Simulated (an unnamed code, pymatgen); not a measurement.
# CsH2C, a series: strain component xx

Space group P2_1/m (no. 11), a = 5.0018 Å, b = 4.4222 Å, c = 7.3734 Å, β = 90.41°.

| site | atom | x | y | z |
| --- | --- | --- | --- | --- |
| 2e | Cs | 0.7516 | 3/4 | 0.7033 |
| 2e | C | 0.7477 | 3/4 | 0.2438 |
| 4f | H | 0.2532 | 0.4455 | 0.8535 |

The structure is made up (other elements in a known structure type) and was relaxed with DFT (PBE) in that symmetry; it need not be stable.

The pattern is calculated, not measured: kinematic powder X-ray diffraction, neutral independent atoms without anomalous dispersion, Lorentz-polarisation factor of an unpolarised beam without monochromator (pymatgen; no thermal factor).

Radiation: Mo Kα (mean) X-rays, λ = 0.71073 Å; lines of intensity 1 or more. The frame has x along a, y in the ab plane and z along c*. The series: strain component xx, fractional coordinates held.

Lines within 0.002° are merged and each list is scaled to its strongest, cut at its first lines and, in the strained lists, at 1. Unstrained pattern:

```csv
2θ (°),d (Å),I,hkl
5.525,7.3733,18.0,001
9.817,4.1531,49.4,1 0 -1
9.883,4.1254,49.4,101
10.754,3.7924,83.9,011
11.063,3.6866,46.8,002
12.315,3.3130,100.0,110
13.482,3.0273,5.6,1 1 -1
13.531,3.0166,4.8,111
13.708,2.9778,11.1,1 0 -2
13.802,2.9575,10.4,102
14.419,2.8317,17.9,012
16.339,2.5008,24.3,200
16.544,2.4700,32.0,1 1 -2
16.623,2.4584,32.3,112
16.627,2.4578,10.5,003
17.222,2.3735,1.5,2 0 -1
17.298,2.3632,1.1,201
18.489,2.2121,4.5,1 0 -3
18.497,2.2111,16.1,020
18.595,2.1996,4.7,103
19.043,2.1483,8.4,013
19.319,2.1179,2.2,021
```

Strain +0.003: cell a = 5.0168 Å, b = 4.4222 Å, c = 7.3734 Å, α = 90.00°, β = 90.41°, γ = 90.00°; space group P2_1/m.

```csv
2θ (°),I,hkl
5.525,17.9,001
9.797,49.5,1 0 -1
9.863,49.5,101
10.754,83.7,011
11.063,46.6,002
12.299,100.0,110
13.468,5.6,1 1 -1
13.516,4.8,111
13.693,11.1,1 0 -2
13.788,10.4,102
14.419,17.9,012
16.289,24.4,200
16.532,31.9,1 1 -2
16.611,32.2,112
16.627,10.5,003
17.175,1.5,2 0 -1
17.251,1.1,201
18.478,4.5,1 0 -3
18.497,16.1,020
18.584,4.7,103
19.043,8.3,013
19.319,2.2,021
19.526,18.7,2 1 -1
19.593,19.0,211
19.667,9.8,2 0 -2
19.800,10.0,202
```

Strain +0.015: cell a = 5.0768 Å, b = 4.4222 Å, c = 7.3735 Å, α = 90.00°, β = 90.42°, γ = 90.00°; space group P2_1/m.

```
2θ (°)      I     hkl
 5.525   17.7     001
 9.717   49.7  1 0 -1
 9.784   49.8     101
10.754   82.6     011
11.063   46.0     002
12.235  100.0     110
13.410    5.6  1 1 -1
13.458    4.8     111
13.636   11.0  1 0 -2
13.731   10.3     102
14.419   17.6     012
16.096   24.9     200
16.484   31.8  1 1 -2
16.563   32.1     112
16.627   10.3     003
16.991    1.5  2 0 -1
17.068    1.1     201
18.435    4.4  1 0 -3
18.497   15.8     020
18.542    4.6     103
19.043    8.2     013
19.319    2.2     021
19.363   18.8  2 1 -1
19.431   19.2     211
19.505    9.9  2 0 -2
19.640   10.1     202
```

At strain +0.015, 110 at 12.315° moves to 12.235°; 011 at 10.754° hardly moves; 101 at 9.883° moves to 9.784°; 1 0 -1 at 9.817° moves to 9.717°. The space group is kept, so lines move without splitting. A line shifts by Δ(2θ) = −2 tan θ Δd/d, more at high angle for equal Δd/d.

**Question.** Another member of the series gives these lines. What strain (same component and sign)?

2θ in degrees (relative intensity): 5.525 (18), 9.764 (50), 9.830 (50), 10.754 (83), 11.063 (46), 12.272 (100), 13.443 (5.6), 13.492 (4.8), 13.669 (11), 13.764 (10), 14.419 (18), 16.208 (25), 16.512 (32), 16.591 (32), 16.627 (10), 17.098 (1.5), 17.174 (1.1), 18.460 (4.5)

The line 200 stands at 16.289° for +0.003 and 16.096° for +0.015. Here it is at 16.208°, which interpolates to +0.0080. Strain +0.008; cell a = 5.0418 Å, b = 4.4222 Å, c = 7.3734 Å, α = 90.00°, β = 90.41°, γ = 90.00°.

Wall times in the study that this comes from, which may hold more runs than are used here (CsH2C), all on 4 threads of AMD EPYC 9B45 (Zen 5), shared host:

| program | run | level | atoms | k-mesh | cutoff | runs | wall time |
| --- | --- | --- | --- | --- | --- | --- | --- |
| pymatgen | X-ray powder pattern | – | – | – | – | 2 | 0.89 to 0.92 s each |
| unnamed code | cell relaxation | PBE | 8 | 6×6×4 | 420 eV | 1 | 14 s |

[Logs are printed without paths, hosts, clocks, repeated set-up lines and the standing remarks that a program may print on its own settings, such as how far it seeks lower states.]

[A formula made up here can match a known compound.]
